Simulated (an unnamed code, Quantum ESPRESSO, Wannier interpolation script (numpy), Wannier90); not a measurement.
# Do two codes agree on the Hall response of 2H TaSe2 monolayer?, part 2 of 3

Aim: run one cell of 2H TaSe2 monolayer through two programs and see how far the Hall conductivities agree.

unnamed code, and Quantum ESPRESSO with Wannier90; PBE, plane waves, spinors with spin–orbit coupling; Wannier interpolation.

So far. Step 5 (Topological invariants): With an odd number of electrons, Kramers partners tie the last filled band to the next, so the system conducts and no index is defined. Step 6 (Overlaps and projections): The run wrote the overlaps, projections and energies for the next step.

### Step 7. Berry-phase sums

Level of this step: Wannier interpolation of PBE plane-wave DFT on spinors with spin-orbit coupling, PAW potentials; rigid bands, intrinsic parts (Wannier interpolation script (numpy)).

The spin Berry curvature peaks sharply where spin–orbit coupling splits states near the Fermi energy, so the sum is repeated on finer meshes, and a temperature smooths the occupation step.

A script picks the subspace from the projections, lowers the spread by a short descent, and takes spin and orbital operators from the orthonormalised projections. Pairs of states closer than 0.02 eV are damped in the spin and orbital sums (the key broadening serves the optics alone). Meshes are rounded to multiples of the Wannier mesh, and the results are averaged over the point group, which imposes its zeros and equalities. The tops of the windows are set anew from the energies on the Wannier mesh. The cell holds 16.8 Å along the normal, vacuum included. Logs give S/cm of that cell; tables and results give the sheet's conductance, and components with a current or field along the normal have no meaning.

berry.in reads:

```
seed = w
model = projections
fermi_energy = 0.76052
temperature = 300
threads = 4
electrons = 17
meshes = 55 55 1  115 115 1  175 175 1
reduce_mesh = true
outer_window = -13.4 11.92
frozen_window = -13.4 3.76
subspace_iterations = 15
spread_steps = 150
start = atomic
broadening = 0.2
plane = -0.5 -0.5 -0.0  1 0 0  0 1 0
plane_points = 61
node_window = 0.2
node_mesh = 14
bands_file = bands.tsv
path = 0 0 0  0.5 0 0  0.33333333 0.33333333 0  0 0 0
check_window = 1.5
```

Run with:

```sh
$ python berry.py berry.in
```

Log:

```text
Wannier interpolation of Berry-phase quantities

 bands 76, functions 28, k-points 25 (5 5 1), neighbours 8
 states in the outer window: 44 to 46; frozen: 20 to 22
 subspace: Omega_I = 41.4099 A^2 after 15 iterations; least singular value of the projections 3.69e-01; spread descent 150 steps; share on the trial orbitals 0.9858
 total spread 49.0703 A^2
   n      centre (A)                     spread (A^2)
   1   -0.0013    0.0660    8.3799     2.7548
   2   -0.0047    0.0658    8.3801     2.7572
   3   -0.0001    0.0058    8.3794     2.4059
   4    0.0000    0.0061    8.3803     2.4022
   5    0.0002    0.0285    8.3800     1.6354
   6    0.0002    0.0285    8.3800     1.6350
[...]
sums are averaged over 24 operations of the point group (12 with time reversal)
 Fermi level of the model for 17 electrons at 300 K: 0.7554 eV (-5 meV from the typed one)

 bands on the path within 1.5 eV of the Fermi level: miss against the run's own, r.m.s. 10.7 meV, largest 33 meV (357 levels)
 model ready after 3 s

 anomalous Hall conductivity at the Fermi level (S/cm)
   mesh            T = 0: yz          zx          xy    |  T: yz          zx          xy       seconds   points summed
   55   55    1          0.0         0.0         0.0  |         0.0         0.0         0.0       1.0      3025
  115  115    1          0.0         0.0         0.0  |         0.0         0.0         0.0       0.5      1400
  175  175    1          0.0         0.0         0.0  |         0.0         0.0         0.0       1.0      3000
 mesh 55 55 1: spin Hall z:xy x:yz y:zx     -54.1       1.8      -2.0; orbital     175.5      30.0     156.4; Nernst   0.000   0.000   0.000
 mesh 115 115 1: spin Hall z:xy x:yz y:zx     -53.2       1.8      -2.1; orbital     174.8      31.9     161.2; Nernst   0.000   0.000   0.000
 mesh 175 175 1: spin Hall z:xy x:yz y:zx     -53.2       1.8      -2.1; orbital     174.8      31.9     161.2; Nernst   0.000   0.000   0.000
 largest part removed by the averaging on the shifted mesh 55 55 1 (noise of model and mesh): ahc 0, shc 14, ohc 3

 at the Fermi level, T = 300 K: states below 17.000, density of states 2.482 /eV a cell
[...]
plasma energies xx yy zz (eV):    2.056    2.056    0.000
[...]
spin Hall conductivity ((hbar/e) S/cm); rows current, columns field
   x         0.0        0.0        0.0
             0.0        0.0        1.8
             0.0        2.1        0.0
   y         0.0        0.0       -1.8
             0.0        0.0        0.0
            -2.1        0.0        0.0
   z         0.0      -53.2        0.0
            53.2        0.0        0.0
             0.0        0.0        0.0
 orbital (atom-centred) Hall conductivity ((hbar/e) S/cm); rows current, columns field
   x         0.0        0.0        0.0
             0.0        0.0       31.9
             0.0     -161.2        0.0
   y         0.0        0.0      -31.9
             0.0        0.0        0.0
           161.2        0.0        0.0
   z         0.0      174.8        0.0
          -174.8        0.0        0.0
             0.0        0.0        0.0
[...]
curvature map on 61 x 61 points: largest |Omega| x y z (A^2)        0.2        0.5        4.0

 touching points of neighbouring bands within 0.2 eV: 2 found (0 s; the search isn't exhaustive)
    k (fractional)              lower band  E-EF (eV)  Chern number
  -0.2000   0.2000   0.0000       17       0.197 line or unresolved
   0.2000  -0.2000   0.0000       17       0.197 line or unresolved

 done after 8 s
```

Wall time 7.8 s (4 threads of Arm Neoverse V2, shared host); peak memory 0.16 GiB; 16 s of CPU time.

The model follows the run's bands within 1.5 eV of the Fermi energy to 11 meV r.m.s. and 33 meV at worst, inside the 50 and 400 meV that were set as limits.

On the meshes from coarse to fine the spin Hall component z:xy at 300 K reads -0.234, -0.230 and -0.230 (hbar/e) e²/h. The last step changes it by under 1 %, so at the Fermi energy the sum has settled for this model.

T = 300 K, mesh [175, 175, 1]. Spin Hall conductivity, z:xy against shift of the Fermi energy, zero at the neutral filling:

```
shift of the Fermi energy (eV)  spin Hall conductivity, z:xy ((hbar/e) e²/h)
                         -1.50                                         0.007
                         -1.35                                         0.092
                         -1.20                                         0.132
                         -1.05                                          0.83
                         -0.95                                          0.74
                         -0.80                                         0.174
                         -0.65                                         0.025
                         -0.50                                         0.019
                         -0.35                                        -0.085
                         -0.20                                        -0.202
                         -0.05                                        -0.241
                          0.00                                         -0.23
                          0.05                                        -0.209
                          0.20                                        -0.189
                          0.35                                        -0.202
                          0.50                                        -0.199
                          0.65                                        -0.124
                          0.80                                        -0.034
                          0.95                                        -0.006
                          1.05                                        -0.006
                          1.20                                        -0.006
                          1.35                                        -0.006
                          1.50                                        -0.006
```

### Step 8. Self-consistent run, Quantum ESPRESSO

The second program starts from the same cell.

scf.in reads:

```
&control
  calculation = 'scf', prefix = 'w', outdir = './tmp', pseudo_dir = './pseudo'
/
&system
  ibrav = 0, nat = 3, ntyp = 2
  ecutwfc = 73
  occupations = 'smearing', smearing = 'fd', degauss = 0.003675
  nbnd = 59
  noncolin = .true., lspinorb = .true.
/
&electrons
  conv_thr = 1e-09, mixing_beta = 0.4, mixing_mode = 'local-TF', electron_maxstep = 100
/
CELL_PARAMETERS angstrom
 3.47141848 0.00000000 0.00000000
 -1.73570924 3.00633659 0.00000000
 0.00000000 0.00000000 16.76000000
ATOMIC_SPECIES
 Ta 1.0 Ta.upf
 Se 1.0 Se.upf
ATOMIC_POSITIONS crystal
 Ta 0.00000000 -0.00000000 0.50000000
 Se 0.33333333 0.66666667 0.60006794
 Se 0.33333333 0.66666667 0.39993206
K_POINTS automatic
 9 9 1 0 0 0
```

Run with:

```sh
$ OMP_NUM_THREADS=1 mpirun -n 4 pw.x -nk 4 -in scf.in > scf.out
```

Log:

```text
[excerpt: banner, timings and solver notes left out]
Program PWSCF v.7.5 starts
     bravais-lattice index     =            0
     lattice parameter (alat)  =       6.5600  a.u.
     unit-cell volume          =    1180.3619 (a.u.)^3
     number of atoms/cell      =            3
     number of atomic types    =            2
     number of electrons       =        45.00
     number of Kohn-Sham states=           59
[...]
Called by electrons:
     Called by c_bands:
     Called by *egterg:
     Called by h_psi:
     General routines
     Parallel routines
=------------------------------------------------------------------------------=
   JOB DONE.
=------------------------------------------------------------------------------=
=------------------------------------------------------------------------------=
   JOB DONE.
=------------------------------------------------------------------------------=
[key lines of the parts left out:]
!    total energy              =    -615.50023493 Ry
the Fermi energy is     1.0380 ev
convergence has been achieved in  14 iterations
```

Read from the output:

| Property | Result |
| --- | --- |
| Fermi energy | 1.038 eV |

The run, held to time reversal, converged; its Fermi energy lies at 1.04 eV on this program's zero.

### Step 9. Non-self-consistent run

This interface needs every point of a uniform mesh, without symmetry, and many empty states for the outer window.

nscf.in reads:

```
&control
  calculation = 'nscf', prefix = 'w', outdir = './tmp', pseudo_dir = './pseudo', verbosity = 'low'
/
&system
  ibrav = 0, nat = 3, ntyp = 2
  ecutwfc = 73
  occupations = 'smearing', smearing = 'fd', degauss = 0.003675
  nbnd = 122
  noncolin = .true., lspinorb = .true.
  nosym = .true., noinv = .true.
/
&electrons
  conv_thr = 1e-09, mixing_beta = 0.4, mixing_mode = 'local-TF', electron_maxstep = 100, diago_full_acc = .true.
/
CELL_PARAMETERS angstrom
 3.47141848 0.00000000 0.00000000
 -1.73570924 3.00633659 0.00000000
 0.00000000 0.00000000 16.76000000
ATOMIC_SPECIES
 Ta 1.0 Ta.upf
 Se 1.0 Se.upf
ATOMIC_POSITIONS crystal
 Ta 0.00000000 -0.00000000 0.50000000
 Se 0.33333333 0.66666667 0.60006794
 Se 0.33333333 0.66666667 0.39993206
K_POINTS crystal
25
 0.0000000000 0.0000000000 0.0000000000 0.04000000
 0.0000000000 0.2000000000 0.0000000000 0.04000000
 0.0000000000 0.4000000000 0.0000000000 0.04000000
 ... (the rest of the uniform mesh)
```

Run with:

```sh
$ OMP_NUM_THREADS=1 mpirun -n 4 pw.x -nk 4 -in nscf.in > nscf.out
```

Log:

```text
[excerpt: banner, timings and solver notes left out]
[banner, memory and clock lines left out]
     bravais-lattice index     =            0
     lattice parameter (alat)  =       6.5600  a.u.
     unit-cell volume          =    1180.3619 (a.u.)^3
     number of atoms/cell      =            3
     number of atomic types    =            2
     number of electrons       =        45.00
     number of Kohn-Sham states=          122
     kinetic-energy cutoff     =      73.0000  Ry
     charge density cutoff     =     292.0000  Ry
[...]
15.7316  15.7544  16.0607  16.0716  16.2156  16.2225  16.4801  16.4902
    17.3498  17.3677  18.0608  18.1005  18.2126  18.2908  18.4952  18.4961
    18.9514  18.9711  19.6702  19.7397  20.1766  20.1996  20.3096  20.4262
    20.8561  20.8633  21.1702  21.2315  21.2678  21.2838  22.0679  22.0776
    22.3430  22.4994
     the Fermi energy is     1.1098 ev
     (compare with:     1.0380 eV, computed in scf)
     XML data file, pseudopotentials, collected wavefunctions
```

### Step 10. The interface to Wannier90

Overlaps between neighbouring points give spreads and the position operator; the spin matrices serve the spin current.

pw2wan.in reads:

```
&inputpp
  outdir = './tmp', prefix = 'w', seedname = 'w'
  write_mmn = .true., write_amn = .true., write_spn = .true., spn_formatted = .true.
/
```

Run with:

```sh
$ OMP_NUM_THREADS=1 mpirun -n 4 pw2wannier90.x -in pw2wan.in > pw2wannier90.out
```

Log:

```text
[excerpt: banner, timings and solver notes left out]
[banner, memory and clock lines left out]
     Reading nscf_save data
     ./tmp/w.save/
     IMPORTANT: XC functional enforced from input :
     Exchange-correlation= PBE
                           (   1   4   3   4   0   0   0)
     Any further DFT definition will be discarded
     Please, verify this is what you really want
     Reading collected, re-writing distributed wavefunctions
      Spin CASE ( non-collinear )
  Wannier mode is: standalone
  -----------------
  *** Reading nnkp
  -----------------
[...]
0.000000    0.000000    2.413999  2  1  1    1.000000
[... cut ...]
  *** Compute  A projections
  Number of local k points =       25
  AMN calculated
  ---------------
  *** Compute  M
  ---------------
  Number of local k points =       25
  MMN calculated
  ------------------
  *** Compute  Spin
  ------------------
  Number of local k points =       25
  SPIN calculated
  *** Orbital terms are not computed
  *** SHC terms are not computed
  ----------------
  *** Write bands
  ----------------
  *** Plot info is not printed
  *** Parity info is not printed
  ------------
  *** Stop pp
  ------------
     Internal routines:
     Internal routines:
```

### Step 11. Wannier90

The subspace is chosen for smoothness across the zone with the frozen states kept; with no localisation steps the functions are the projections of the trial orbitals on that subspace.

w.win reads:

```
num_wann = 28
num_bands = 94
exclude_bands = 1-28
dis_win_max = 21.91
dis_froz_max = 4.04
dis_num_iter = 100
dis_conv_tol = 1e-7
dis_mix_ratio = 0.8
num_iter = 0
conv_tol = 1e-6
conv_window = 4
num_print_cycles = 50
guiding_centres = true
spinors = true
spn_formatted = true
write_u_matrices = true
begin projections
f=0.000000,-0.000000,0.500000:s;d
f=0.333333,0.666667,0.600068:s;p
f=0.333333,0.666667,0.399932:s;p
end projections
begin unit_cell_cart
ang
 3.47141848 0.00000000 0.00000000
 -1.73570924 3.00633659 0.00000000
 0.00000000 0.00000000 16.76000000
end unit_cell_cart
begin atoms_frac
Ta 0.00000000 -0.00000000 0.50000000
Se 0.33333333 0.66666667 0.60006794
Se 0.33333333 0.66666667 0.39993206
end atoms_frac
mp_grid = 5 5 1
begin kpoints
 0.0000000000 0.0000000000 0.0000000000
 0.0000000000 0.2000000000 0.0000000000
 0.0000000000 0.4000000000 0.0000000000
 ... (the rest of the uniform mesh)
end kpoints
```

Run with:

```sh
$ OMP_NUM_THREADS=1 mpirun -n 4 wannier90.x w > wannier90.out
```

Log:

```text
[excerpt: banners, tables of k-points and intermediate centres left out]
                                    SYSTEM
                                    ------
                              Lattice Vectors (Ang)
                    a_1     3.471418   0.000000   0.000000
                    a_2    -1.735709   3.006337   0.000000
                    a_3     0.000000   0.000000  16.760000
                   Unit Cell Volume:     174.91159  (Ang^3)
                        Reciprocal-Space Vectors (Ang^-1)
                    b_1     1.809976   1.044990  -0.000000
[...]
 All done: wannier90 exiting
```

Numbers from this step:

| Property | Result |
| --- | --- |
| gauge-invariant spread | 36.24 Å² |
| diagonal spread | 0.1017 Å² |
| off-diagonal spread | 11.22 Å² |
| total spread | 47.56 Å² |

Interpolated by postw90 (geninterp) along a path through the zone, the model misses the run's bands near the Fermi energy by 35 meV r.m.s. (136 meV at most).

(Part 2 of 3 ends here.)

[Logs and program files are shortened in this print: banners, set-up blocks, solver, clock and traceback lines can be left out without a mark of their own.]

[Logs are printed without paths, hosts, clocks, repeated set-up lines and the standing remarks that a program may print on its own settings, such as how far it seeks lower states.]

[Hosts, paths, dates, database ids (printed as entryN), source tags and the programs' standing remarks are cut or masked in the printed files.]

[Where a cell is said to come from a database of computed structures, the database is the Materials Project.]

[Lattice constants of own cells that a recipe calls measured were typed without a cited source.]
